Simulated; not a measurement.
## Random alloy of the zinc-blende GaP-InP line, x = 0.625 (64 atoms): from LDA to hybrid functionals

Aim: see how levels and forces of random alloy of the zinc-blende GaP-InP line, x = 0.625 (64 atoms) change from semilocal to hybrid functionals, and at what cost.

Program: an electronic-structure code. Level of theory: Kohn-Sham DFT, PBE, PAW (set soft_2), plane waves. Results are calculated unless marked as measured.

This is a report of a sequence of runs, with most program output left out.

## Step 1: Set-up

The cell holds 64 atoms: 12 Ga, 32 P and 20 In. Cell: a = 11.582 Å, b = 11.582 Å, c = 11.582 Å, α = 90.0°, β = 90.0°, γ = 90.0°. It derives from GaP (zinc-blende GaP-InP) and InP, repeated 2×2×2. Zinc-blende GaP-InP: 64 atoms, 20 of 32 Ga sites given to In at random, cell and internal coordinates interpolated linearly between the end members (Vegard's rule); not relaxed, displaced by a Gaussian of 0.02 Å. Lattice constants are starting values near those of PBE.

Limits known from the start: The host structure and its lattice constant were typed by rule, without a check against the phase diagram. The Brillouin zone is sampled at Γ only, in a cell whose shortest periodic width is 12 Å.

## Step 2: Plane-wave single point

The first run fixes the reference, at a cutoff of 420 eV.

File input.yaml:

```yaml
crystal:
  lattice:
    - [11.5825, 0.0, 0.0]
    - [0.0, 11.5825, 0.0]
    - [0.0, 0.0, 11.5825]
  atoms:
    - { symbol: Ga, position: [0.0028, 0.99894, 0.99909] }
    - { symbol: P, position: [0.12315, 0.12649, 0.12103] }
    - { symbol: In, position: [0.00301, 0.24869, 0.25055] }
    - { symbol: P, position: [0.12457, 0.37752, 0.37144] }
    - { symbol: In, position: [0.24944, 0.99934, 0.25196] }
    - { symbol: P, position: [0.3731, 0.1247, 0.37348] }
    - { symbol: In, position: [0.25007, 0.25101, 0.9981] }
    - { symbol: P, position: [0.37698, 0.37656, 0.12587] }
[... 52 atom lines left out ...]
    - { symbol: Ga, position: [0.7478, 0.50054, 0.75087] }
    - { symbol: P, position: [0.87723, 0.62481, 0.87393] }
    - { symbol: In, position: [0.75097, 0.75042, 0.50048] }
    - { symbol: P, position: [0.87487, 0.877, 0.62564] }
kpoints:
  mp_grid: { grid: [1, 1, 1] }
hamiltonian:
  xc: pbe
scf:
  occupations: { method: fermi_dirac, width: 0.025 }
output:
  forces: true
  stress: true
  populations: true
  dos:
    method: { smearing: { sigma: 0.08 } }
    de: 0.1
    projected: { site_lists: { Ga: [Ga], In: [In], P: [P] } }
  eigenvalues: true
  write_density: true
  write_potential: true
  volumetric_format: npy
```

The run is started by

```console
$ dft run input.yaml --threads 8 --pin off --max-ram 15872MiB --backend cpu --events-out ev --progress --plain --runs-dir out
```

Wall time 14 s (8 threads of Arm Neoverse V2, shared host); peak memory 1.9 GiB; 93 s of CPU time.

The run gave:

```
free energy                                      : -181546.5493 eV
free energy per atom                             : -2836.6648 eV/atom
SCF cycles                                       : 8
pressure                                         : 0.964 GPa
r.m.s. force component                           : 0.5157 eV/Å
longest force                                    : 2.078 eV/Å
Fermi energy                                     : 6.936 eV
gap (highest filled to lowest empty level) : 0.6331 eV
spilling of the projection                       : 0.002437
```

The r.m.s. force component of 0.52 eV/Å and the pressure of 0.96 GPa set the scale for the differences below.

## Step 3: Functional HSE06

HSE06 mixes in a quarter of exact exchange at short range, which counters self-interaction, at a higher cost.

This step: Kohn-Sham DFT, HSE06, PAW (set soft_2), plane waves.

input.yaml, as its differences from that of step 2:

```diff
@@ -10,3 +10,3 @@
 hamiltonian:
-  xc: pbe
+  xc: hse06
 scf:
@@ -22,4 +22 @@
   eigenvalues: true
-  write_density: true
-  write_potential: true
-  volumetric_format: npy
```

Wall time 3.6 min (8 threads); peak memory 4.6 GiB.

The program notes that the exchange threshold is loose for the stress and the SCF threshold is loose for the stress.

Forces differ from the reference by 18 meV/Å r.m.s., 3.4 % of their size; the pressure by -1.9 GPa and the gap by +0.85 eV. It took 3.6 min and 24 cycles; the reference's time can't be set against it, since the two runs asked for unlike analyses.

The run gave:

```
free energy                                      : -181649.5914 eV
free energy per atom                             : -2838.2749 eV/atom
SCF cycles                                       : 24
pressure                                         : -0.9204 GPa
r.m.s. force component                           : 0.5322 eV/Å
longest force                                    : 2.143 eV/Å
Fermi energy                                     : 6.917 eV
gap (highest filled to lowest empty level) : 1.48 eV
spilling of the projection                       : 0.002517
```

Length of the force by element:

```
element  coordination  atoms  mean length of the force (eV/Å)  spread  least   most
     Ga           all     12                            0.241   0.103  0.112  0.483
     In           all     20                            0.387   0.203  0.114  0.924
      P           all     32                             1.17   0.436  0.207   2.14
```

Löwdin charges by element (they lack the spilled electrons, 0.023 e an atom on average):

```
element  coordination  atoms  mean charge (e)  spread   least    most
     Ga           all     12            0.155  0.0023   0.152   0.160
     In           all     20            0.361  0.0026   0.355   0.366
      P           all     32           -0.239   0.054  -0.324  -0.102
```

Charge against the make-up of the first shell:

```
In neighbours of P  atoms  mean charge (e)
                 0      1           -0.102
                 1      4           -0.158
                 2     10           -0.213
                 3     12           -0.265
                 4      5           -0.321
```

Density of states as counts of states in windows of 1 eV (from the Fermi level), total and the larger projections:

```
from (eV)  to (eV)  total   P p  In p  Ga p  In s  Ga s   P s
      -14      -13    2.0   0.0   0.0   0.0   0.6   0.3   1.1
      -13      -12   13.2   0.5   2.0   1.0   1.8   0.9   6.6
      -12      -11   33.5   0.9   5.1   2.8   2.7   1.9  18.9
      -11      -10   15.3   0.0   2.9   1.5   0.0   0.0  10.1
      -10       -8    0.0   0.0   0.0   0.0   0.0   0.0   0.0
       -8       -7   22.9  10.8   1.0   0.6   4.7   5.4   0.2
       -7       -6   22.5  10.5   1.2   0.7   5.0   2.8   2.0
       -6       -5    4.6   2.2   0.3   0.2   1.2   0.2   0.5
       -5       -4   28.5  16.6   4.0   1.9   2.1   1.3   2.1
       -4       -3   43.5  27.1   8.4   6.1   0.8   0.3   0.3
       -3       -2   29.8  22.1   4.1   3.2   0.0   0.0   0.0
       -2       -1   34.2  26.5   4.5   2.7   0.0   0.0   0.0
       -1        0    6.0   5.3   0.3   0.2   0.0   0.0   0.0
        0        1    2.0   0.1   0.0   0.0   0.5   0.6   0.8
        1        2   17.7   2.4   3.5   2.2   1.7   2.5   3.6
        2        3   28.0   5.8   6.0   4.2   3.6   3.2   2.6
        3        4   25.7   5.4   5.0   3.7   4.4   0.6   3.4
        4        5   42.5  12.5  10.3   7.5   3.2   1.5   0.1
```

The curve was stored every 0.10 eV, coarse against its broadening of 0.08 eV, so these counts are rough.

Between -18 and -14 eV lie 320 more states.

The levels nearest the highest filled one (over half full), pooled over k-points and spins:

```
level less the highest filled one (eV)  occupation
                                 -1.04           2
                                 -1.03           2
                                 -1.02           2
                               -0.0343           2
                               -0.0312           2
                                     0           2
                                  1.48           0
                                  1.99           0
                                  2.09           0
                                  2.13           0
                                  2.20           0
                                  2.35           0
```

## Step 4: Functional r2SCAN (500 eV)

The meta-GGA r2SCAN uses the kinetic energy density as well as the density and its gradient. Besides, the cutoff goes from 420 to 500 eV.

This step: Kohn-Sham DFT, r2SCAN, PAW (set soft_2), plane waves.

input.yaml, as its differences from that of step 3:

```diff
@@ -10,3 +10,3 @@
 hamiltonian:
-  xc: hse06
+  xc: r2scan
 scf:
```

Wall time 35 s (8 threads); peak memory 4.3 GiB; 4.1 min of CPU time.

Forces differ from the reference by 25 meV/Å r.m.s., 4.9 % of their size; the pressure by -1.9 GPa and the gap by +0.43 eV. It took 35 s and 9 cycles; the reference's time can't be set against it, since the two runs asked for unlike analyses.

## Step 5: Functional LDA

LDA has no gradient correction and tends to overbind.

This step: Kohn-Sham DFT, LDA, PAW (set soft_2), plane waves.

input.yaml, as its differences from that of step 4:

```diff
@@ -10,3 +10,3 @@
 hamiltonian:
-  xc: r2scan
+  xc: lda
 scf:
```

The job ended after 13 s (8 threads; peak memory 1.7 GiB; 87 s of CPU time).

Forces differ from the reference by 39 meV/Å r.m.s., 7.5 % of their size; the pressure by -4.5 GPa and the gap by -0.22 eV.

## Step 6: Functional HSE06, support functions

HSE06 mixes in a quarter of exact exchange at short range, which counters self-interaction, at a higher cost. Besides, the basis becomes support functions.

This step: Kohn-Sham DFT, HSE06, PAW (set soft_2), localised support functions (medium).

input.yaml, the sections that differ from step 5:

```yaml
hamiltonian:
  xc: hse06
scf:
  occupations: { method: fermi_dirac, width: 0.025 }
  eigensolver: { kind: { support_functions: { accuracy: medium } } }
  max_iter: 150
output:
  forces: true
  stress: true
  populations: true
  dos:
    method: { smearing: { sigma: 0.08 } }
    de: 0.1
    projected: { site_lists: { Ga: [Ga], In: [In], P: [P] } }
# crystal, kpoints: as in step 5
```

Elapsed: 11 min, on 8 threads; peak memory 11 GiB; 86 min of CPU time.

The program notes that the band table was not solved further than the SCF left it and it switched symmetry off.

Keys that differ from the reference: hamiltonian.xc = "hse06", support_functions.accuracy = "medium" and scf.max_iter = 150.

Forces differ from the reference by 17 meV/Å r.m.s., 3.4 % of their size; the pressure by -1.9 GPa and the gap by +0.85 eV. It took 11 min and 16 cycles; the reference's time can't be set against it, since the two runs asked for unlike analyses. The two runs also began from different starting densities, which bears on cycles and time. Against plane waves with the same functional the forces differ by 0.36 meV/Å r.m.s.

## Step 7: Functional PBE0

PBE0 mixes in a quarter of exact exchange at all ranges.

This step: Kohn-Sham DFT, PBE0, PAW (set soft_2), plane waves.

input.yaml, the sections that differ from step 6:

```yaml
hamiltonian:
  xc: pbe0
scf:
  occupations: { method: fermi_dirac, width: 0.025 }
output:
  forces: true
  stress: true
  populations: true
  dos:
    method: { smearing: { sigma: 0.08 } }
    de: 0.1
    projected: { site_lists: { Ga: [Ga], In: [In], P: [P] } }
  eigenvalues: true
# crystal, kpoints: as in step 6
```

Wall time 3.8 min (8 threads); peak memory 4.6 GiB.

Forces differ from the reference by 20 meV/Å r.m.s., 3.9 % of their size; the pressure by -2.1 GPa and the gap by +1.5 eV. It took 3.8 min and 24 cycles; the reference's time can't be set against it, since the two runs asked for unlike analyses.

## Step 8: Functional PBEsol

PBEsol restores the gradient expansion of exchange for slowly varying densities and usually gives shorter bonds in solids than PBE.

This step: Kohn-Sham DFT, PBEsol, PAW (set soft_2), plane waves.

input.yaml, as its differences from that of step 7:

```diff
@@ -10,3 +10,3 @@
 hamiltonian:
-  xc: pbe0
+  xc: pbesol
 scf:
```

Wall time 13 s (8 threads); peak memory 1.9 GiB.

Forces differ from the reference by 21 meV/Å r.m.s., 4.0 % of their size; the pressure by -2.7 GPa and the gap by -0.087 eV.

## Step 9: Functional B3LYP

B3LYP mixes in a fifth of exact exchange at all ranges, with LYP correlation.

This step: Kohn-Sham DFT, B3LYP, PAW (set soft_2), plane waves.

input.yaml, as its differences from that of step 8:

```diff
@@ -10,3 +10,3 @@
 hamiltonian:
-  xc: pbesol
+  xc: b3lyp
 scf:
```

Run time: 3.4 min. Hardware: 8 threads; peak memory 4.6 GiB.

Forces differ from the reference by 26 meV/Å r.m.s., 5.1 % of their size; the pressure by +0.92 GPa and the gap by +1.1 eV. It took 3.4 min and 22 cycles; the reference's time can't be set against it, since the two runs asked for unlike analyses.

## Step 10: A changed input

The input is spoilt on purpose; the run shows how that looks.

This step: Kohn-Sham DFT, PBE, PAW (set soft_2), plane waves.

input.yaml, the sections that differ from step 9:

```yaml
hamiltonian:
  xc: pbe
scf:
  occupations: { method: fermi_dirac, width: 0.025 }
  max_iter: 100
output:
  forces: true
total_charge: -6
# crystal, kpoints: as in step 9
```

It took 10 s on 8 threads; peak memory 1.9 GiB; 68 s of CPU time.

The run converged on the changed input; its numbers don't describe the system as set up.

The change made on purpose: total_charge = -6.

Against the plane-wave single point:

```
r.m.s. difference of force components : 86.88 meV/Å
longest difference of force vectors   : 249.1 meV/Å
force difference over r.m.s. force    : 16.85 %
```

## Step 11: Changed: hamiltonian.xc = "pbesol"

PBEsol restores the gradient expansion of exchange for slowly varying densities and usually gives shorter bonds in solids than PBE. Changed here: hamiltonian.xc = "pbesol".

This step: Kohn-Sham DFT, PBEsol, PAW (set soft_2), plane waves.

input.yaml, the sections that differ from step 10:

```yaml
hamiltonian:
  xc: pbesol
scf:
  occupations: { method: fermi_dirac, width: 0.025 }
output:
  forces: true
  stress: true
  populations: true
  dos:
    method: { smearing: { sigma: 0.1 } }
    de: 0.1
    projected: { site_lists: { Ga: [Ga], In: [In], P: [P] } }
  eigenvalues: true
# crystal, kpoints: as in step 10
# total_charge: removed
```

Run time: 12 s. Hardware: 8 threads; peak memory 1.9 GiB.

Forces differ from the reference by 21 meV/Å r.m.s., 4.0 % of their size; the pressure by -2.7 GPa and the gap by -0.087 eV.

## Step 12: All settings compared

Each row is set against the plane-wave reference (Kohn-Sham DFT, PBE, PAW (set soft_2), plane waves; r.m.s. force component 0.516 eV/Å). Times are for 8 threads of Arm Neoverse V2, shared host. The reference's time includes grids, which some other runs skip.

```
                                run  Δ force, r.m.s. (meV/Å)  share of r.m.s. force (%)  Δ pressure (GPa)  Δ gap (eV)  cycles     time  host memory (GiB)
                          reference                        -                          -                 -           -       8     14 s                1.9
                   functional HSE06                     17.5                       3.40             -1.88       0.847      24  3.6 min                4.6
         functional r2SCAN (500 eV)                     25.3                       4.90             -1.86       0.429       9     35 s                4.3
                     functional LDA                     38.7                       7.51             -4.45      -0.222       9     13 s                1.7
functional HSE06, support functions                     17.3                       3.36             -1.88       0.848      16   11 min                 11
                    functional PBE0                     20.2                       3.92             -2.11        1.52      24  3.8 min                4.6
                  functional PBEsol                     20.6                       4.00             -2.66     -0.0871       8     13 s                1.9
                   functional B3LYP                     26.2                       5.08             0.923        1.08      22  3.4 min                4.6
          hamiltonian.xc = "pbesol"                     20.6                       4.00             -2.66     -0.0871       8     12 s                1.9
```

[end of part 1 of 2]

[Logs are printed without paths, hosts, clocks, repeated set-up lines and the standing remarks that a program may print on its own settings, such as how far it seeks lower states.]

[Hosts, paths, dates, database ids (printed as entryN), source tags and the programs' standing remarks are cut or masked in the printed files.]
